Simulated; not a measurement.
# Dielectric response of RbCl (110) films, part 4 of 5

Aim: the electronic and static ε of rocksalt RbCl (110) from films of several thicknesses in a field.

Plane-wave DFT, PBE, built-in PAW (the session's first sound run).

So far. Step 14 (Response with the atoms held, 16 atoms, units 8): The induced dipole is that of a conductor 11.17 Å thick. Step 15 (Relaxation, 24 atoms, units 12): The gap is 4.24 eV, with the valence edge 5.63 eV and the conduction edge 1.39 eV under the upper vacuum level.

## (17) Single point on the relaxed film, 24 atoms, units 12

The next thickness, treated alike, so that differences show the interior and the faces cancel.

Input file input.yaml:

```yaml
crystal:
  lattice:
    - [4.65276262, 0.0, 0.0]
    - [0.0, 6.58, 0.0]
    - [0.0, 0.0, 43.5901944111]
  atoms:
    - { symbol: Rb, position: [0.5, 0.5, 0.1996611659] }
    - { symbol: Cl, position: [0.5, 0.0, 0.1986570975] }
    - { symbol: Rb, position: [0.0, 0.0, 0.2508390912] }
    - { symbol: Cl, position: [0.0, 0.5, 0.2511409779] }
    - { symbol: Rb, position: [0.5, 0.5, 0.3074109989] }
    - { symbol: Cl, position: [0.5, 0.0, 0.3073017134] }
    - { symbol: Rb, position: [0.0, 0.0, 0.362089606] }
    - { symbol: Cl, position: [0.0, 0.5, 0.3621106039] }
    - { symbol: Rb, position: [0.5, 0.5, 0.4173395352] }
    - { symbol: Cl, position: [0.5, 0.0, 0.4173501824] }
    - { symbol: Rb, position: [0.0, 0.0, 0.4724133079] }
    - { symbol: Cl, position: [0.0, 0.5, 0.472441953] }
    - { symbol: Rb, position: [0.5, 0.5, 0.527586706] }
    - { symbol: Cl, position: [0.5, 0.0, 0.5275580352] }
    - { symbol: Rb, position: [0.0, 0.0, 0.5826604804] }
    - { symbol: Cl, position: [0.0, 0.5, 0.5826498038] }
    - { symbol: Rb, position: [0.5, 0.5, 0.6379104164] }
    - { symbol: Cl, position: [0.5, 0.0, 0.6378893755] }
    - { symbol: Rb, position: [0.0, 0.0, 0.6925890202] }
    - { symbol: Cl, position: [0.0, 0.5, 0.6926982683] }
    - { symbol: Rb, position: [0.5, 0.5, 0.7491609131] }
    - { symbol: Cl, position: [0.5, 0.0, 0.7488590146] }
    - { symbol: Rb, position: [0.0, 0.0, 0.800338832] }
    - { symbol: Cl, position: [0.0, 0.5, 0.8013429013] }
kpoints:
  mp_grid: { grid: [6, 4, 1] }
hamiltonian:
  xc: pbe
scf:
  occupations: { method: fixed }
  convergence: { dr2_threshold: 1.0e-09 }
efield:
  axis: 3
  dipole_correction: true
  ramp_position: 0.97
  ramp_width: 0.06
output:
  eigenvalues: true
  dos: { projected: true, e_range: [-7, 7] }
  write_potential: true
  write_density: true
  volumetric_format: npy
checkpoint:
  write: end12.run
  compress: false
  write_wavefunctions: false
```

On the command line:

```bash
$ dft run input.yaml --threads 4 --pin off --max-ram 8192MiB --backend cpu --events-out ev --progress --plain --runs-dir out
```

Numbers of over 12 decimals in the logs are rounded to 6 here.

The log of the run:

```text
[...]
Crystal: 24 atoms, lattice volume = 1334.522 Å³
Basis set: ecut = 420 eV, 26063 PW (Γ)
Bands: 120, of which v1, the nominal top of the filled ones, is band 96 counted from 1 (95 counted from 0)
Symmetry: 4 space group operations
k-points: 12 of 24
[...]
k-point 1: bands = [... 92 lower, -1.2487, -1.2485, -1.0486, -1.0484, 3.5024, 3.5116, 3.9198, 4.2412, ... 20 higher]
  k-point 2: bands = [... 92 lower, -1.2544, -1.2543, -1.0589, -1.0588, 3.8823, 3.8826, 4.7376, 4.7378, ... 20 higher]
  k-point 11: bands = [... 92 lower, -1.3511, -1.3509, -1.2073, -1.2071, 5.1168, 5.1171, 5.6990, 5.6991, ... 20 higher]
[key lines of the parts left out:]
SCF converged after 8 iterations
Free energy (F): -52208.281317 eV
Fermi energy:    -1.037934 eV
Dipole field:    D = 0.000000 V/Å  (p = 0.000000 e·Å, saw-weighted, corrected)
Work function:   Φ+ = 5.6281 eV   Φ− = 5.6281 eV
```

Elapsed: 89 s, on 4 threads of Arm Neoverse V1, shared host; peak memory 3.9 GiB.

Running mean over 2.326 Å of the planar mean; the ramp of the sawtooth is left out. Electron's electrostatic potential energy less the highest filled level against z:

z (Å), electron's electrostatic potential energy less the highest filled level (eV) and a bar from the least value:
```
        4       5.63 ##############################
        6       5.59 ##############################
        8       0.95 ######
       10      -0.27 
       12       0.62 #####
       14       0.17 ##
       16       0.09 ##
       18       0.09 ##
       20       0.19 ##
       22       0.37 ###
       24       0.36 ###
       26       0.20 ##
       28       0.08 ##
       30       0.09 ##
       32       0.32 ###
       34      -0.25 
       36       2.53 ##############
       38       5.62 ##############################
```

The gap is 4.24 eV, with the valence edge 5.63 eV and the conduction edge 1.39 eV under the upper vacuum level.

## (18) Single point, 24 atoms, units 12, field 0.1 V/Å

Edit input.yaml of step 17 so:

```diff
@@ -36,3 +36,3 @@
   occupations: { method: fixed }
-  convergence: { dr2_threshold: 1.0e-09 }
+  convergence: { dr2_threshold: 1.0e-10 }
 efield:
@@ -42,5 +42,4 @@
   ramp_width: 0.06
+  amplitude: 0.1
 output:
-  eigenvalues: true
-  dos: { projected: true, e_range: [-7, 7] }
   write_potential: true
@@ -48,5 +47 @@
   volumetric_format: npy
-checkpoint:
-  write: end12.run
-  compress: false
-  write_wavefunctions: false
```

The log of the run:

```text
[...]
Crystal: 24 atoms, lattice volume = 1334.522 Å³
Basis set: ecut = 420 eV, 26063 PW (Γ)
Bands: 120, of which v1, the nominal top of the filled ones, is band 96 counted from 1 (95 counted from 0)
Symmetry: 4 space group operations
k-points: 12 of 24
[...]
k-point 0: bands = [... 92 lower, -1.2301, -0.6892, -0.6862, -0.4739, 2.6083, 3.3661, 3.6921, 3.8646, ... 20 higher]
  k-point 1: bands = [... 92 lower, -1.2642, -0.8694, -0.6903, -0.4843, 2.8693, 3.7529, 4.0419, 4.1495, ... 20 higher]
  k-point 2: bands = [... 92 lower, -1.2777, -1.0320, -0.6953, -0.4946, 3.2250, 4.1247, 4.5019, 4.5158, ... 20 higher]
  k-point 11: bands = [... 92 lower, -1.4129, -0.9820, -0.7905, -0.6383, 4.4707, 4.9928, 5.3969, 5.6212, ... 20 higher]
[key lines of the parts left out:]
SCF converged after 11 iterations
Free energy (F): -52208.295371 eV
Fermi energy:    -0.473906 eV
Dipole field:    D = 0.038115 V/Å  (p = 0.281102 e·Å, saw-weighted, corrected)
```

Wall time 98 s (4 threads); peak memory 3.9 GiB; 6.4 min of CPU time.

The dipole is 0.281 e·Å, and the gap on the mesh 3.082 eV.

## (19) Single point, 24 atoms, units 12, field -0.1 V/Å

Edit input.yaml of step 18 so:

```diff
@@ -42,3 +42,3 @@
   ramp_width: 0.06
-  amplitude: 0.1
+  amplitude: -0.1
 output:
```

The log of the run:

```text
[...]
Crystal: 24 atoms, lattice volume = 1334.522 Å³
Basis set: ecut = 420 eV, 26063 PW (Γ)
Bands: 120, of which v1, the nominal top of the filled ones, is band 96 counted from 1 (95 counted from 0)
Symmetry: 4 space group operations
k-points: 12 of 24
[...]
k-point 0: bands = [... 92 lower, -1.2303, -0.6893, -0.6865, -0.4741, 2.6081, 3.3661, 3.6921, 3.8647, ... 20 higher]
  k-point 1: bands = [... 92 lower, -1.2644, -0.8697, -0.6904, -0.4845, 2.8691, 3.7528, 4.0419, 4.1496, ... 20 higher]
  k-point 2: bands = [... 92 lower, -1.2779, -1.0323, -0.6954, -0.4948, 3.2246, 4.1249, 4.5018, 4.5161, ... 20 higher]
  k-point 11: bands = [... 92 lower, -1.4131, -0.9824, -0.7906, -0.6385, 4.4703, 4.9926, 5.3969, 5.6212, ... 20 higher]
[key lines of the parts left out:]
SCF converged after 11 iterations
Free energy (F): -52208.295371 eV
Fermi energy:    -0.474062 eV
Dipole field:    D = -0.038115 V/Å  (p = -0.281102 e·Å, saw-weighted, corrected)
```

Elapsed: 98 s, on 4 threads; peak memory 3.9 GiB; 6.4 min of CPU time.

The dipole is -0.281 e·Å, and the gap on the mesh 3.082 eV.

## (20) Response with the atoms held, 24 atoms, units 12

This step: plane-wave DFT, PBE, built-in PAW; response to a field along the normal, atoms held.

Local field over the applied field, running mean. From the potentials at -0.1 and 0.1 V/Å; running mean over 2.326 Å, taken twice. Local field over applied field against z:

z (Å), local field over applied field and a bar from the least value:
```
        4      0.998 ##############################
        5      0.988 #############################
        6      0.933 ###########################
        7      0.776 ###################
        8      0.565 ########
        9      0.426 #
       10      0.401 
       11      0.425 #
       12      0.443 ##
       13      0.440 ##
       14      0.432 ##
       15      0.431 ##
       16      0.433 ##
       17      0.435 ##
       18      0.434 ##
       19      0.433 ##
       20      0.433 ##
       21      0.434 ##
       22      0.434 ##
       23      0.433 ##
       24      0.433 ##
       25      0.434 ##
       26      0.434 ##
       27      0.434 ##
       28      0.432 ##
       29      0.431 #
       30      0.435 ##
       31      0.443 ##
       32      0.438 ##
       33      0.413 #
       34      0.401 
       35      0.468 ###
       36      0.650 ############
       37      0.853 #######################
       38      0.965 ############################
```

The induced dipole is that of a conductor 16.61 Å thick.

## (21) Field on, atoms free, 24 atoms, units 12, field 0.05 V/Å

This step: plane-wave DFT, PBE, built-in PAW.

The same pair of relaxations in the field for this thickness.

Edit input.yaml of step 19 so:

```diff
@@ -42,3 +42,6 @@
   ramp_width: 0.06
-  amplitude: -0.1
+  amplitude: 0.05
+relax:
+  f_tol: 0.0006
+  max_steps: 70
 output:
```

The log of the run:

```text
[...]
Crystal: 24 atoms, lattice volume = 1334.522 Å³
Basis set: ecut = 420 eV, 26063 PW (Γ), exchange–correlation on 64×90×600 points (8 copies of the dense FFT grid, shifted against one another)
Bands: 120, of which v1, the nominal top of the filled ones, is band 96 counted from 1 (95 counted from 0)
Symmetry: 4 space group operations
k-points: 12 of 24
[...]
- { symbol: Rb, position: [0.500000, 0.500000, 0.637979] }
    - { symbol: Cl, position: [0.500000, 0.0, 0.637825] }
    - { symbol: Rb, position: [0.0, 0.0, 0.692805] }
    - { symbol: Cl, position: [0.0, 0.500000, 0.692483] }
    - { symbol: Rb, position: [0.500000, 0.500000, 0.749146] }
    - { symbol: Cl, position: [0.500000, 0.0, 0.748869] }
    - { symbol: Rb, position: [0.0, 0.0, 0.800612] }
    - { symbol: Cl, position: [0.0, 0.500000, 0.801030] }
[key lines of the parts left out:]
SCF converged after 7 iterations
Free energy (F): -52208.286498 eV
Fermi energy:    -0.932581 eV
Dipole field:    D = 0.028671 V/Å  (p = 0.211451 e·Å, saw-weighted, corrected)
```

The job ended after 3 min (4 threads; peak memory 3.4 GiB).

Step by step:

```tsv
step	energy less that of the first step (eV)	largest force component (eV/Å)
1	0.0000	0.0283
2	-0.0017	0.0078
3	-0.0018	0.0006
```

Forces are held to the 4 operations that the run works with; a distortion that breaks them can't arise in this run.

The atoms that moved most (Å):

```tsv
atom	dx	dy	dz	length
Cl24	0.000	0.000	-0.014	0.014
Rb23	0.000	0.000	0.012	0.012
Rb1	0.000	0.000	0.011	0.011
Cl2	0.000	0.000	-0.011	0.011
Rb19	0.000	0.000	0.009	0.009
Cl20	0.000	0.000	-0.009	0.009
Cl6	0.000	0.000	-0.008	0.008
Rb5	0.000	0.000	0.008	0.008
```

Final coordinates:

```xyz
24
Lattice="4.6528 0.0000 0.0000 0.0000 6.5800 0.0000 0.0000 0.0000 43.5902" Properties=species:S:1:pos:R:3
Rb    2.3264    3.2900    8.7147
Cl    2.3264    0.0000    8.6485
Rb    0.0000    0.0000   10.9341
Cl    0.0000    3.2900   10.9482
Rb    2.3264    3.2900   13.4080
Cl    2.3264    0.0000   13.3874
Rb    0.0000    0.0000   15.7870
Cl    0.0000    3.2900   15.7812
Rb    2.3264    3.2900   18.1984
Cl    2.3264    0.0000   18.1861
Rb    0.0000    0.0000   20.5983
Cl    0.0000    3.2900   20.5881
Rb    2.3264    3.2900   23.0018
Cl    2.3264    0.0000   22.9924
Rb    0.0000    0.0000   25.4044
Cl    0.0000    3.2900   25.3916
Rb    2.3264    3.2900   27.8096
Cl    2.3264    0.0000   27.8029
Rb    0.0000    0.0000   30.1995
Cl    0.0000    3.2900   30.1855
Rb    2.3264    3.2900   32.6554
Cl    2.3264    0.0000   32.6433
Rb    0.0000    0.0000   34.8988
Cl    0.0000    3.2900   34.9171
```

The relaxation took 3 steps and lowered the energy by 0.0018 eV; the largest force on the free atoms ends at 5.7e-4 eV/Å.

The dipole is 0.211 e·Å, and the gap on the mesh 4.023 eV.

## (22) Relaxing in the field, 24 atoms, units 12, field -0.05 V/Å

The opposite sign, again from the field-free geometry; the difference of the two cancels what relaxes without a field.

Edit input.yaml of step 21 so:

```diff
@@ -42,3 +42,3 @@
   ramp_width: 0.06
-  amplitude: 0.05
+  amplitude: -0.05
 relax:
```

The log of the run:

```text
[...]
Crystal: 24 atoms, lattice volume = 1334.522 Å³
Basis set: ecut = 420 eV, 26063 PW (Γ), exchange–correlation on 64×90×600 points (8 copies of the dense FFT grid, shifted against one another)
Bands: 120, of which v1, the nominal top of the filled ones, is band 96 counted from 1 (95 counted from 0)
Symmetry: 4 space group operations
k-points: 12 of 24
[...]
- { symbol: Rb, position: [0.500000, 0.500000, 0.637832] }
    - { symbol: Cl, position: [0.500000, 0.0, 0.637965] }
    - { symbol: Rb, position: [0.0, 0.0, 0.692408] }
    - { symbol: Cl, position: [0.0, 0.500000, 0.692879] }
    - { symbol: Rb, position: [0.500000, 0.500000, 0.749162] }
    - { symbol: Cl, position: [0.500000, 0.0, 0.748839] }
    - { symbol: Rb, position: [0.0, 0.0, 0.800076] }
    - { symbol: Cl, position: [0.0, 0.500000, 0.801595] }
[key lines of the parts left out:]
SCF converged after 7 iterations
Free energy (F): -52208.286498 eV
Fermi energy:    -0.932581 eV
Dipole field:    D = -0.028671 V/Å  (p = -0.211451 e·Å, saw-weighted, corrected)
```

It took 3 min on 4 threads; peak memory 3.4 GiB.

Step by step:

```tsv
step	energy less that of the first step (eV)	largest force component (eV/Å)
1	0.0000	0.0283
2	-0.0017	0.0078
3	-0.0018	0.0006
```

Forces are held to the 4 operations that the run works with; a distortion that breaks them can't arise in this run.

The atoms that moved most (Å):

```tsv
atom	dx	dy	dz	length
Cl2	0.000	0.000	0.014	0.014
Rb1	0.000	0.000	-0.012	0.012
Rb23	0.000	0.000	-0.011	0.011
Cl24	0.000	0.000	0.011	0.011
Rb5	0.000	0.000	-0.009	0.009
Cl6	0.000	0.000	0.009	0.009
Cl20	0.000	0.000	0.008	0.008
Rb19	0.000	0.000	-0.008	0.008
```

Final coordinates:

```xyz
24
Lattice="4.6528 0.0000 0.0000 0.0000 6.5800 0.0000 0.0000 0.0000 43.5902" Properties=species:S:1:pos:R:3
Rb    2.3264    3.2900    8.6914
Cl    2.3264    0.0000    8.6731
Rb    0.0000    0.0000   10.9348
Cl    0.0000    3.2900   10.9468
Rb    2.3264    3.2900   13.3907
Cl    2.3264    0.0000   13.4047
Rb    0.0000    0.0000   15.7806
Cl    0.0000    3.2900   15.7873
Rb    2.3264    3.2900   18.1858
Cl    2.3264    0.0000   18.1986
Rb    0.0000    0.0000   20.5884
Cl    0.0000    3.2900   20.5978
Rb    2.3264    3.2900   22.9919
Cl    2.3264    0.0000   23.0021
Rb    0.0000    0.0000   25.3918
Cl    0.0000    3.2900   25.4040
Rb    2.3264    3.2900   27.8032
Cl    2.3264    0.0000   27.8090
Rb    0.0000    0.0000   30.1822
Cl    0.0000    3.2900   30.2027
Rb    2.3264    3.2900   32.6561
Cl    2.3264    0.0000   32.6420
Rb    0.0000    0.0000   34.8755
Cl    0.0000    3.2900   34.9417
```

The relaxation took 3 steps and lowered the energy by 0.0018 eV; the largest force on the free atoms ends at 5.7e-4 eV/Å.

The dipole is -0.211 e·Å, and the gap on the mesh 4.023 eV.

## (23) Response with the atoms relaxed, 24 atoms, units 12

This step: plane-wave DFT, PBE, built-in PAW; response to a field along the normal, atoms relaxed.

This step gave:

```yaml
equivalent_conductor_thickness_p_eps_0ae: 25.00 Å
inner_field_over_outer_field: 0.1946
local_eps_in_the_middle: 5.138
```

Local field over the applied field, running mean. From the potentials at -0.05 and 0.05 V/Å; running mean over 2.326 Å, taken twice. Table of local field over applied field by z:

z (Å), local field over applied field and a bar from the least value:
```
        4      0.998 ##############################
        5      0.982 ##############################
        6      0.923 ############################
        7      0.591 ####################
        8      0.134 ########
        9     -0.191 
       10      0.145 #########
       11      0.526 ##################
       12      0.300 #############
       13      0.034 ######
       14      0.039 ######
       15      0.182 ##########
       16      0.307 #############
       17      0.207 ##########
       18      0.107 ########
       19      0.136 ########
       20      0.174 #########
       21      0.195 ##########
       22      0.195 ##########
       23      0.194 ##########
       24      0.156 #########
       25      0.115 ########
       26      0.157 #########
       27      0.239 ###########
       28      0.293 ############
       29      0.123 ########
       30     -0.052 ####
       31      0.162 #########
       32      0.406 ###############
       33      0.354 ##############
       34      0.021 ######
       35     -0.201 
       36      0.306 #############
       37      0.807 #########################
       38      0.941 #############################
```

The induced dipole is that of a conductor 25.00 Å thick.

## (24) Electronic ε from the series

This step: plane-wave DFT, PBE, built-in PAW; permittivity from the thickness series, atoms held.

Each added layer adds t(1 − 1/ε) to the dipole term, so the slope against thickness gives ε without a choice of where the film ends.

Numbers from this step:

| Property | Result |
| --- | --- |
| slope | 0.5662 |
| intercept of the fit | 1.739 Å |
| ε of the interior | 2.305 |

Equivalent conductor thickness against distance between the outer atoms:

```tsv
distance between the outer atoms (Å)	equivalent conductor thickness (Å)
9.45	7.09
16.66	11.2
26.27	16.6
```

By hand, from the thinnest and the thickest film: slope = (16.615 − 7.090) / (26.271 − 9.450) = 0.566, so ε = 1/(1 − 0.566) = 2.31.

## (25) Static ε from the series

This step: plane-wave DFT, PBE, built-in PAW; permittivity from the thickness series, atoms relaxed.

The same fit for the relaxed films. The nearer its slope lies to 1, the more ε hangs on small errors.

Numbers from this step:

| Quantity | Value |
| --- | --- |
| slope | 0.8127 |
| intercept of the fit | 3.647 Å |
| ε of the interior | 5.339 |

Equivalent conductor thickness against distance between the outer atoms:

```tsv
distance between the outer atoms (Å)	equivalent conductor thickness (Å)
9.45	11.3
26.27	25.0
```

By hand, from the thinnest and the thickest film: slope = (24.996 − 11.328) / (26.269 − 9.451) = 0.813, so ε = 1/(1 − 0.813) = 5.34. One nm of such a film has the capacitance of 3.9/5.34 = 0.73 nm of SiO₂ (its equivalent oxide thickness).

## (26) The bulk crystal

This step: plane-wave DFT, PBE, built-in PAW.

System of this step: rocksalt RbCl. The structure is cubic, space group Fm-3m (No. 225). Conventional cell: a = 6.580 Å, b = 6.580 Å, c = 6.580 Å, α = 90.00°, β = 90.00°, γ = 90.00°. Nearest to Rb lie 6 Cl at 3.29 Å. Nearest to Cl lie 6 Rb at 3.29 Å. Farther neighbours and most contacts between anions are not listed.

Band edges are better read in the bulk than in a thin slab, where confinement and surface states shift them. The bulk run gives them against its mean potential.

Input file input.yaml:

```yaml
crystal:
  lattice:
    - [0.0, 3.29, 3.29]
    - [3.29, 0.0, 3.29]
    - [3.29, 3.29, 0.0]
  atoms:
    - { symbol: Rb, position: [0.0, 0.0, 0.0] }
    - { symbol: Cl, position: [0.5, 0.5, 0.5] }
kpoints:
  mp_grid: { grid: [8, 8, 8] }
  band_path: { path: [VBM, CBM], npoints: 1 }
hamiltonian:
  xc: pbe
scf:
  occupations: { method: fixed }
  convergence: { dr2_threshold: 1.0e-09 }
output:
  eigenvalues: true
checkpoint:
  write: bulk.run
  compress: false
  write_wavefunctions: false
```

The log of the run:

```text
[...]
Crystal: 2 atoms, lattice volume = 71.223 Å³
Basis set: ecut = 420 eV, 1411 PW (Γ)
Bands: 12, of which v1, the nominal top of the filled ones, is band 8 counted from 1 (7 counted from 0)
Symmetry: 48 space group operations
[...]
k-points: 29 of 512
[...]
SCF iter   1: F=—  HF=-4350.754736 eV  |F-HF|=—  |Δ(HF+E_count)|=         —  Δρ=2.79e-4  dr2=9.04e-5  ethr=1.77e-3  ⟨swp⟩=6.3  Hψ=1997  notcnv=0  defer=56
[...]
SCF iter   6: F=-4350.754951 eV  HF=-4350.754951 eV  |F-HF|=1.16e-10  |Δ(HF+E_count)|=   6.10e-9  Δρ=1.76e-7  dr2=1.57e-11  ethr=6.25e-12  ⟨swp⟩=6.9  Hψ=1603  notcnv=0
SCF 1 converged in 6 iterations: F = -4350.754951 eV  dr2 = 1.57e-11
[...]
SCF converged after 6 iterations
Free energy (F): -4350.754951 eV
[...]
Internal energy: -4350.754951 eV  (E = F + TS)
E sigma→0 (E₀):  -4350.754951 eV
Fermi energy:    1.005230 eV
[...]
--- Band table (eV; the first three rows and the last of 29) ---
  k-point 0: bands = [... 4 lower, -6.9618, 1.0052, 1.0052, 1.0052, 6.0080, 8.9906, 8.9906, 8.9906]
  k-point 1: bands = [... 4 lower, -6.9578, 0.8510, 0.9527, 0.9527, 6.3706, 8.8740, 9.1850, 9.1850]
  k-point 2: bands = [... 4 lower, -6.9484, 0.5272, 0.8306, 0.8306, 7.2707, 8.7685, 9.7462, 9.7462]
  k-point 28: bands = [... 4 lower, -6.9499, 0.5652, 0.7685, 0.7685, 8.6730, 8.6730, 10.3389, 10.3705]
```

Run time: 0.94 s. Hardware: 4 threads; peak memory 0.3 GiB; 2.9 s of CPU time.

This step gave:

```
gap on the k-mesh                  : 5.003 eV
gap along the path                 : 5.003 eV
smallest direct gap along the path : 5.003 eV
gap, the smaller of path and mesh  : 5.003 eV
```

The gap is 5.00 eV.

(Part 4 of 5 ends here.)

[Logs are printed without paths, hosts, clocks, repeated set-up lines and the standing remarks that a program may print on its own settings, such as how far it seeks lower states.]

[Hosts, paths, dates, database ids (printed as entryN), source tags and the programs' standing remarks are cut or masked in the printed files.]

[Maps of the electrostatic potential energy from the program leave out the sawtooth potential of an applied field or a dipole correction, so their vacuum need not be flat; planar profiles and work functions include it.]
